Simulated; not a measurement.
# Stack of 1T-ZrSSe under 1T-CdCl2, upper layer turned by 180° in a perpendicular field, part 3 of 3

Wanted: the out-of-plane response of the stack of 1T-ZrSSe under 1T-CdCl2, upper layer turned by 180°. A positive field points along +c.

Plane-wave DFT, PBE-D3(BJ), built-in PAW.

So far. Step 3 (Single point, field 0, start network): The gap is 0.79 eV, with the valence edge 5.86 eV and the conduction edge 5.07 eV under the upper vacuum level. Step 4 (Atoms held, field 0.1 V/Å): The dipole is 0.0658 e·Å, 0.0609 e·Å from its value without field, and the gap 0.791 eV.

**5. Single point, field -0.1 V/Å**

input.yaml reads:

```yaml
crystal:
  lattice:
    - [3.7491043307, 0.0, 0.0]
    - [-1.8745521654, 3.2468195918, 0.0]
    - [0.0, 0.0, 26.9696184364]
  atoms:
    - { symbol: Se, position: [0.6666666667, 0.3333333333, 0.3337088369] }
    - { symbol: Zr, position: [0.0, 0.0, 0.3940553208] }
    - { symbol: S, position: [0.3333333333, 0.6666666667, 0.4449382763] }
    - { symbol: Cl, position: [0.6666666667, 0.3333333333, 0.5548896645] }
    - { symbol: Cd, position: [0.3333333333, 0.6666666667, 0.6104230219] }
    - { symbol: Cl, position: [0.0, 0.0, 0.6662911631] }
kpoints:
  mp_grid: { grid: [12, 12, 1] }
  band_path:
    path: [[0, 0, 0], [0.5, 0, 0], [0.33333333, 0.33333333, 0], [0, 0, 0]]
    npoints: 16
hamiltonian:
  xc: pbe
  dispersion: d3bj
scf:
  occupations: { method: fermi_dirac, width: 0.02585 }
  convergence: { dr2_threshold: 1.0e-10 }
efield:
  axis: 3
  dipole_correction: true
  ramp_position: 0.9525
  ramp_width: 0.0882
  amplitude: -0.1
output:
  write_potential: true
  write_density: true
  volumetric_format: npy
```

The run is started by

```bash
dft run input.yaml --threads 2 --pin off --max-ram 4096MiB --backend cpu --events-out ev --progress --plain --runs-dir out
```

Numbers of over 12 decimals in the logs are rounded to 6 here.

The program printed:

```text
[...]
Crystal: 6 atoms, lattice volume = 328.292 Å³
Basis set: ecut = 420 eV, 6427 PW (Γ)
Bands: 41, of which v1, the nominal top of the filled ones, is band 34 counted from 1 (33 counted from 0)
Symmetry: 6 space group operations
[...]
k-points: 19 of 144 (time reversal used)
[...]
k-point 0: bands = [... 30 lower, -2.2679, -1.0634, -0.0592, -0.0592, 1.2119, 1.2119, 1.7471, 2.1925, ... 3 higher]
  k-point 1: bands = [... 30 lower, -2.2859, -0.9446, -0.5515, -0.2871, 1.2926, 1.4774, 1.9170, 2.3411, ... 3 higher]
  k-point 2: bands = [... 30 lower, -2.3231, -1.5717, -0.6696, -0.6646, 1.2244, 1.9476, 2.3092, 2.5887, ... 3 higher]
  k-point 18: bands = [... 30 lower, -2.6786, -2.2013, -1.9694, -1.9086, 1.8929, 2.4524, 2.7155, 3.0986, ... 3 higher]
[key lines of the parts left out:]
SCF converged after 13 iterations
Free energy (F): -20977.580355 eV
Fermi energy:    0.321654 eV
Dipole field:    D = -0.030816 V/Å  (p = -0.055907 e·Å, saw-weighted, corrected)
```

Wall time 58 s (2 threads of Intel Xeon at 2.50GHz (Skylake/Cascade Lake), shared host); peak memory 0.76 GiB.

The dipole is -0.0559 e·Å, -0.0609 e·Å from its value without field, and the gap 0.781 eV.

**6. Response, atoms held**

This step: plane-wave DFT, PBE-D3(BJ), built-in PAW; response to a field along the normal, atoms held.

The dipoles give the slope, and the difference of two potentials shows where the field is screened.

This step gave:

- equivalent conductor thickness p/(ε₀AE): 9.048 Å
- distance between the outer atoms: 8.970 Å

Table of dipole of the cell by applied field:

```
applied field (V/Å)  dipole of the cell (e·Å)
            -0.1000                   -0.0559
             0.0000                   0.00495
             0.1000                    0.0658
```

Local field over the applied field, running mean. From the potentials at -0.1 and 0.1 V/Å; running mean over 2.8 Å. The local field over applied field by z:

z (Å), local field over applied field and a bar:
```
      4.5      0.999 ##############################
      5.0      0.996 ##############################
      5.5      0.987 ##############################
      6.0      0.962 #############################
      6.5      0.904 ###########################
      7.0      0.792 #######################
      7.5      0.640 ###################
      8.0      0.477 #############
      8.5      0.315 ########
      9.0      0.180 ####
      9.5      0.095 #
     10.0      0.059 
     10.5      0.053 
     11.0      0.068 
     11.5      0.120 ##
     12.0      0.206 #####
     12.5      0.304 ########
     13.0      0.375 ##########
     13.5      0.405 ###########
     14.0      0.400 ###########
     14.5      0.356 ##########
     15.0      0.287 #######
     15.5      0.226 #####
     16.0      0.193 ####
     16.5      0.184 ####
     17.0      0.196 #####
     17.5      0.239 ######
     18.0      0.324 #########
     18.5      0.445 ############
     19.0      0.590 #################
     19.5      0.738 ######################
     20.0      0.866 ##########################
     20.5      0.948 ############################
     21.0      0.983 #############################
     21.5      0.995 ##############################
     22.0      0.999 ##############################
     22.5      1.000 ##############################
```

Electrons, planar mean, per unit field. Induced electron density against z:

z (Å), induced electron density (e/Å³ per V/Å) and a bar from the least value:
```
      4.5    0.00000 ##############
      5.0    0.00001 ##############
      5.5    0.00005 ##############
      6.0    0.00014 ###############
      6.5    0.00041 ################
      7.0    0.00107 ###################
      7.5    0.00243 #########################
      8.0    0.00367 ##############################
      8.5    0.00210 #######################
      9.0    0.00063 #################
      9.5    0.00054 ################
     10.0   -0.00071 ###########
     10.5   -0.00019 #############
     11.0    0.00034 ################
     11.5   -0.00021 #############
     12.0   -0.00064 ###########
     12.5   -0.00258 ###
     13.0   -0.00275 ##
     13.5   -0.00022 #############
     14.0    0.00241 #########################
     14.5    0.00225 ########################
     15.0    0.00066 #################
     15.5   -0.00031 #############
     16.0   -0.00077 ###########
     16.5    0.00006 ##############
     17.0    0.00085 ##################
     17.5    0.00012 ###############
     18.0   -0.00091 ##########
     18.5   -0.00279 ##
     19.0   -0.00328 
     19.5   -0.00162 #######
     20.0   -0.00059 ############
     20.5   -0.00018 #############
     21.0   -0.00005 ##############
     21.5   -0.00001 ##############
     22.0    0.00000 ##############
     22.5    0.00000 ##############
```

The smaller of the gaps on the path and on the k-mesh, counted as 0 under 0.03 eV. The gap by applied field:

```
applied field (V/Å)  gap (eV)
            -0.1000     0.781
             0.0000     0.786
             0.1000     0.791
```

By hand: between -0.1 and 0.1 V/Å the dipole changes by 0.1217 e·Å, a slope of 0.6086 e·Å²/V. A perfect conductor of thickness t has p = ε₀AEt, so t = 180.95 × 0.6086 / 12.173 = 9.05 Å (e/ε₀ = 180.95 V·Å, A in Å²).

The induced dipole is that of a conductor 9.05 Å thick.

**7. Outcome**

* gap without field: 0.786 eV
* ionisation energy, upper face: 5.86 eV
* electron affinity, upper face: 5.07 eV
* step between the vacuum levels: -0.0736 eV
* equivalent conductor thickness, atoms held: 9.05 Å

In words: The induced dipole equals that of a perfect conductor 9.05 Å thick, while the outer atoms lie 8.97 Å apart; an out-of-plane ε follows only once a thickness t is chosen, by 1 − 1/ε = 9.05 Å / t. The two faces differ: the vacuum level above lies 0.07 eV lower than the one below. The gap stays within 0.01 eV of 0.79 eV over the fields run, up to 0.1 V/Å in size. Semilocal functionals give gaps that are too small, and excitons are not included. Spin-orbit coupling is left out, which matters for the bands of elements this heavy.

[Logs are printed without paths, hosts, clocks, repeated set-up lines and the standing remarks that a program may print on its own settings, such as how far it seeks lower states.]

[Hosts, paths, dates, database ids (printed as entryN), source tags and the programs' standing remarks are cut or masked in the printed files.]

[Maps of the electrostatic potential energy from the program leave out the sawtooth potential of an applied field or a dipole correction, so their vacuum need not be flat; planar profiles and work functions include it.]
